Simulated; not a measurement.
# FeCo/AlN/Ag: conductance against the thickness of the layer, part 4 of 7

Aim: the conductance of FeCo/AlN/Ag junctions as the barrier thickens. The lower electrode is FeCo B2(001), the upper one Ag fcc(001); the barrier is AlN rock salt(001) (non-polar). In the first transport cell, after relaxation, the nearest pair of electrode and barrier is Co–N at 2.04 Å, along the normal, at the lower face and Ag–N at 2.59 Å, along the normal, at the upper one. All share a net of side 2.859 Å, which strains the lower electrode by +0.7 %, the upper one by -2.6 % and the barrier by -0.7 %, against typed lattice constants near PBE's. The first steps treat the bulk electrodes alone.

PBE DFT, plane waves, PAW files (the session's first sound run).

So far. Step 4 (Relaxing the interfaces): The largest force component on a free atom ends at 0.016 eV/Å. The work functions of the outer faces are 3.87 and 4.20 eV. Step 5 (Transmission over a wide range of energy): At the Fermi level the transmission is 9.8e-4 (up) and 1.8e-4 (down), as a zone mean for one spin on this coarse mesh. At the Fermi level the layers of this cell's barrier hold from 0.011 to 0.079 states an eV and atom.

The structure was built from a prototype and need not be the compound's stable phase.

## 6. Conductance on a fine mesh, atomic planes in the barrier 2, gap between the electrodes 6.69 Å

Level of this step: PBE DFT, plane waves, PAW files; ballistic transmission by layer matching between semi-infinite leads.

System of this step: FeCo/AlN/Ag. The cell holds 27 atoms: 8 Co, 7 Fe, 2 N, 2 Al and 8 Ag. Cell: a = 2.859 Å, b = 2.859 Å, c = 55.270 Å, α = 90.0°, β = 90.0°, γ = 90.0°. Regions: left electrode, 15 atoms (8 Co and 7 Fe); barrier, 4 atoms (2 N and 2 Al); right electrode, 8 atoms (8 Ag). Vacuum lies along c.

The conductance needs T(E) within ten thermal energies of the Fermi level, on steps under 1.5 kT, and a finer mesh (28×28), since the current can rest on few wavevectors.

File input.yaml:

```yaml
crystal:
  lattice:
    - [2.859, 0.0, 0.0]
    - [0.0, 2.859, 0.0]
    - [0.0, 0.0, 55.2696974248]
  atoms:
    - { symbol: Co, position: [0.5, 0.5, 0.1266516794], spin: 1.7 }
    - { symbol: Fe, position: [0.0, 0.0, 0.1522184961], spin: 2.4 }
    - { symbol: Co, position: [0.5, 0.5, 0.1777853128], spin: 1.7 }
    - { symbol: Fe, position: [0.0, 0.0, 0.2033521295], spin: 2.4 }
    - { symbol: Co, position: [0.5, 0.5, 0.2289189461], spin: 1.7 }
    - { symbol: Fe, position: [0.0, 0.0, 0.2544857628], spin: 2.4 }
    - { symbol: Co, position: [0.5, 0.5, 0.2800525795], spin: 1.7 }
    - { symbol: Fe, position: [0.0, 0.0, 0.3056193962], spin: 2.4 }
    - { symbol: Co, position: [0.5, 0.5, 0.3311862128], spin: 1.7 }
    - { symbol: Fe, position: [0.0, 0.0, 0.3567530295], spin: 2.4 }
    - { symbol: Co, position: [0.5, 0.5, 0.3823198462], spin: 1.7 }
    - { symbol: Fe, position: [0.0, 0.0, 0.4078866629], spin: 2.4 }
    - { symbol: Co, position: [0.5, 0.5, 0.4334534795], spin: 1.7 }
    - { symbol: Fe, position: [0.0, 0.0, 0.4590202962], spin: 2.4 }
    - { symbol: Co, position: [0.5, 0.5, 0.481993794], spin: 1.7 }
    - { symbol: "N", position: [0.5, 0.5, 0.5188403246] }
    - { symbol: Al, position: [0.0, 0.0, 0.517514295] }
    - { symbol: "N", position: [0.0, 0.0, 0.5560323437] }
    - { symbol: Al, position: [0.5, 0.5, 0.5554290667] }
    - { symbol: Ag, position: [0.0, 0.0, 0.6029832611] }
    - { symbol: Ag, position: [0.5, 0.5, 0.6409823138] }
    - { symbol: Ag, position: [0.0, 0.0, 0.6797099816] }
    - { symbol: Ag, position: [0.5, 0.5, 0.7184376494] }
    - { symbol: Ag, position: [0.0, 0.0, 0.7571653172] }
    - { symbol: Ag, position: [0.5, 0.5, 0.795892985] }
    - { symbol: Ag, position: [0.0, 0.0, 0.8346206528] }
    - { symbol: Ag, position: [0.5, 0.5, 0.8733483206] }
magnetization:
  spin_polarized: true
kpoints:
  mp_grid: { grid: [10, 10, 1] }
scf:
  occupations: { method: fermi_dirac, width: 0.1 }
  max_iter: 150
hamiltonian:
  xc: pbe
output:
  transmission:
    kmesh: [28, 28]
    e_range: [-0.26, 0.27]
    de: 0.0375
    leads: [[6, 8], [23, 24]]
```

Command:

```bash
$ dft run input.yaml --threads 4 --pin off --max-ram 10240MiB --backend cpu --events-out ev --progress --plain --runs-dir out
```

Numbers of over 12 decimals in the logs are rounded to 6 here.

Output:

```text
[...]
Crystal: 27 atoms, lattice volume = 451.768 Å³
Basis set: ecut = 420 eV, 8845 PW (Γ)
Bands: 268, of which v1, the nominal top of the filled ones, is band 208 counted from 1 (207 counted from 0)
Symmetry: 8 space group operations
[...]
k-points: 21 of 100
[...]
Starting moments: Σ|m| = 30.4 μB on 15 of 27 sites
[...]
SCF iter   1: F=—  HF=-134945.477195 eV  |F-HF|=—  |Δ(HF+E_count)|=         —  Δρ=6.57e-2 (↑4.58e-2 ↓6.57e-2)  dr2=1.93e3  dr2_m=4.70e0  M=31.988 μB ∫|m|=32.561 μB  β_m=0.30  ethr=3.10e-3  ⟨swp⟩=6.9  Hψ=46210  notcnv=0  defer=610
[...]
SCF iter  15: F=-134942.472947 eV  HF=-134942.472947 eV  |F-HF|=3.88e-8  |Δ(HF+E_count)|=   1.91e-8  Δρ=1.65e-6 (↑1.21e-6 ↓1.65e-6)  dr2=4.33e-8  dr2_m=3.55e-9  M=33.109 μB ∫|m|=35.213 μB  ethr=2.40e-11  ⟨swp⟩=12.4  Hψ=55992  notcnv=0
SCF 1 converged in 15 iterations: F = -134942.472947 eV  dr2 = 4.33e-8
[...]
transmission: 960 of 9600 steps passed
transmission: 1920 of 9600 steps passed
[...]
transmission: 9600 of 9600 steps passed
SCF converged after 15 iterations
Magnetization: 33.1086 μB (224.5543 up, 191.4457 down)
Absolute magnetization: 35.2185 μB (∫|ρ↑−ρ↓|, with the PAW one-centre terms)
[...]
Per-site moments (μB) at R_I (Å): [(1.892235, 1.017438), (2.735458, 1.017438), (1.807046, 1.017438), (2.795201, 1.017438), (1.829611, 1.017438), (2.805834, 1.017438), (1.825658, 1.017438), (2.813470, 1.017438), (1.822396, 1.017438), (2.814997, 1.017438), (1.818609, 1.017438), (2.821444, 1.017438), (1.763462, 1.017438), (2.755562, 0.984759), (1.498392, 0.840055), (0.00743156, 0.834178), (-0.0060514, 0.834465), (0.0002 [...]
Free energy (F): -134942.472947 eV
[...]
Internal energy: -134942.062608 eV  (E = F + TS)
E sigma→0 (E₀):  -134942.267777 eV
Entropy (-TS):   -0.410339 eV (-15.198 meV/atom)
Fermi energy:    12.169498 eV
[...]
--- Band table (eV; the first three rows and the last of 42) ---
  k-point 0 ↑: bands = [... 204 lower, 10.2697, 10.3216, 10.3526, 10.3749, 10.5138, 10.5241, 10.5241, 10.5717, ... 56 higher]
  k-point 1 ↑: bands = [... 204 lower, 10.3092, 10.3478, 10.3652, 10.4373, 10.4846, 10.5523, 10.5964, 10.6575, ... 56 higher]
  k-point 2 ↑: bands = [... 204 lower, 10.3279, 10.3507, 10.3812, 10.4018, 10.4674, 10.4754, 10.5786, 10.6224, ... 56 higher]
  k-point 20 ↓: bands = [... 204 lower, 13.3040, 13.3040, 13.3874, 13.5597, 13.6910, 13.7076, 13.7097, 13.7253, ... 56 higher]
--- Transmission ---
  basis      : 69 plane waves across, 40 finite elements along
  points     : 120, standing for a mesh of 28 x 28
  filling    : by the input's occupations and mesh, since the crystals that have channels conduct as metals do. If one of these is a semiconductor, that mesh has misplaced its level
[...]
filled         : 57.1 meV under the level at which it is neutral
    channels       : 1.075255e0 up, 7.512755e-1 down
    conductance    : 8.7662e14 S/m² at 300 K; may be off by some 0.0 % by where its bands' edges are placed, 3.3 % from the k-mesh, 12.3 % from the distance to neutral
    slowest decay  : 0.0033 /Å at (0.3571, 0.0357)
[...]
filled         : 8.6 meV over the level at which it is neutral
    channels       : 8.890306e-1 up, 8.890306e-1 down
[...]
slowest decay  : 0.1395 /Å at (0.4286, 0.3929)
  junction   : crystal 0 to crystal 1, 16.18 to 40.08 Å
    transmission   : 4.204080e-2 up, 5.750767e-3 down
    conductance    : 2.2812e13 S/m² at 300 K (2.1399e13 on every other point, 2.2821e13 on every other energy)
    error estimate : 0.0 % from the energy spacing and 0.0 % from band edges of the leads and from resonances (wavevectors taken as independent; lower de), 9.5 % from the k-mesh, 12.5 % from the steps of its leads' Hamiltonians or their offsets (lay more layers), 3.9 % from the distance to neutral
    resistance     : 4.2134e-2 Ω µm² beyond half of each lead's own
```

Run time: 14 min. Hardware: 4 threads of Arm Neoverse V1, shared host; peak memory 4.9 GiB.

Numbers from this step:

| Property | Result |
| --- | --- |
| free energy | -134942.4729 eV |
| Fermi energy | 12.17 eV |
| magnetization | 33.11 μB |
| transmission at the Fermi level, spin up | 0.04204 |
| transmission at the Fermi level, spin down | 0.005751 |
| ballistic conductance of the lower lead | 8.77e14 S/m² |
| potential step in the upper lead | 19.9 meV |
| ballistic conductance of the upper lead | 8.44e14 S/m² |
| junction conductance | 2.28e13 S/m² |
| error estimates by source, in the log's order | 0, 0, 9.5, 12.5, 3.9 % |
| resistance-area product beyond the leads | 0.04213 Ω um² |

Each spin. Table of transmission, zone mean by energy, zero at the Fermi level:

| energy (eV) | transmission, up | transmission, down |
| --- | --- | --- |
| -0.260 | 0.0404 | 0.00373 |
| -0.223 | 0.0408 | 0.00247 |
| -0.185 | 0.0396 | 0.00274 |
| -0.147 | 0.0398 | 0.00288 |
| -0.110 | 0.0414 | 0.00359 |
| -0.072 | 0.0419 | 0.00440 |
| -0.035 | 0.0426 | 0.00484 |
| 0.003 | 0.0420 | 0.00575 |
| 0.040 | 0.0403 | 0.00699 |
| 0.077 | 0.0403 | 0.00834 |
| 0.115 | 0.0440 | 0.00961 |
| 0.152 | 0.0452 | 0.0107 |
| 0.190 | 0.0463 | 0.0129 |
| 0.228 | 0.0476 | 0.0137 |
| 0.265 | 0.0484 | 0.0164 |

Each spin. Open channels, zone mean against energy, zero at the Fermi level:

| energy (eV) | lower lead, up | upper lead, up | lower lead, down | upper lead, down |
| --- | --- | --- | --- | --- |
| -0.260 | 1.01 | 0.858 | 0.318 | 0.858 |
| -0.223 | 1.03 | 0.858 | 0.323 | 0.858 |
| -0.185 | 1.06 | 0.879 | 0.389 | 0.879 |
| -0.147 | 1.04 | 0.879 | 0.425 | 0.879 |
| -0.110 | 1.08 | 0.879 | 0.496 | 0.879 |
| -0.072 | 1.08 | 0.899 | 0.573 | 0.899 |
| -0.035 | 1.09 | 0.889 | 0.614 | 0.889 |
| 0.003 | 1.08 | 0.889 | 0.751 | 0.889 |
| 0.040 | 1.09 | 0.889 | 0.889 | 0.889 |
| 0.077 | 1.11 | 0.899 | 1.04 | 0.899 |
| 0.115 | 1.13 | 0.899 | 1.21 | 0.899 |
| 0.152 | 1.14 | 0.899 | 1.36 | 0.899 |
| 0.190 | 1.14 | 0.909 | 1.80 | 0.909 |
| 0.228 | 1.17 | 0.920 | 1.96 | 0.920 |
| 0.265 | 1.18 | 0.930 | 2.06 | 0.930 |

Transmission over k1 and k2. At 0.0025 eV from the Fermi level, spin up.

Ten even steps from '_' (0.000) to '@' (0.247), each cell a mean:
```
__________________::--++##@@@@@@##++--::________________
________________..::--==++++**++++==--::..______________
________________......::::__::__::::......______________
________________________________________________________
________________________________________________________
________________________..........______________________
__..::....________..__..::------::..__..________....::..
__==--::..______..__::--==========--::__..______..::--==
__**++--..________::--======++======--::________..--++**
__%%%%..________::--====++++++++++====--::________..%%%%
__@@%%--..____..::--====++++**++++====--::..____..--%%@@
__@@@@________..::--====++++++++++====--::..________@@@@
__**++--..______..::--====++++++====--::..______..--++**
__====::..__________----==========----__________..::====
__::::::..________..__::----------::__..________..::::::
____....____________..__..::::::..__..____________....__
________________________________________________________
________________________________________________________
__________________........__..__........________________
________________..::----==--++--==----::..______________
________________..::--++**@@@@@@**++--::..______________
____________________......::::::......__________________
```
Columns: k1 (b1) from -0.5 to 0.464; rows upwards: k2 (b2) from -0.5 to 0.464.

Transmission over k1 and k2. At 0.0025 eV from the Fermi level, spin dn.

Ten even steps from '0' (0.00 × 1e-2) to '9' (4.75 × 1e-2), each cell a mean:
```
0000000000233212332000000000
0000000000245545542000000000
0000000001257898752100000000
0000000000025676520000000000
0000000000000000000000000000
0000000000000000000000000000
0000100000000010000000001000
6222200000000010000000002222
6345630000000000000000036543
0246860000000000000000068642
0136970001100000001100079631
0236860001000000000100068632
4345630000000000000000036543
8223300000000000000000003322
0001100000000111000000001100
0000000000000000000000000000
0000000000000000000000000000
0000000000013555310000000000
0000000001247898742100000000
0000000000245555542000000000
0000000000234212432000000000
0000000000590000095000000000
```
Columns: k1 (b1) from -0.5 to 0.464; rows upwards: k2 (b2) from -0.5 to 0.464.

G = 2.3e13 S/m² (1/G = 0.0438 Ω µm²). The largest error estimate is 12 %, from the leads' potential steps. In the worse lead the potential repeats within 25.2 meV, which the program flags as too much for a lead, so G carries that doubt. By hand, Landauer's formula with T at one energy: G = (e²/h) ΣT / A = 3.874e-5 S × 0.0478 / 8.174 Å² = 2.3e13 S/m², with T summed over both spins. The printed value averages T over the Fermi window and is 1.0 times this.

[end of part 4 of 7]

[Logs are printed without paths, hosts, clocks, repeated set-up lines and the standing remarks that a program may print on its own settings, such as how far it seeks lower states.]

[Hosts, paths, dates, database ids (printed as entryN), source tags and the programs' standing remarks are cut or masked in the printed files.]
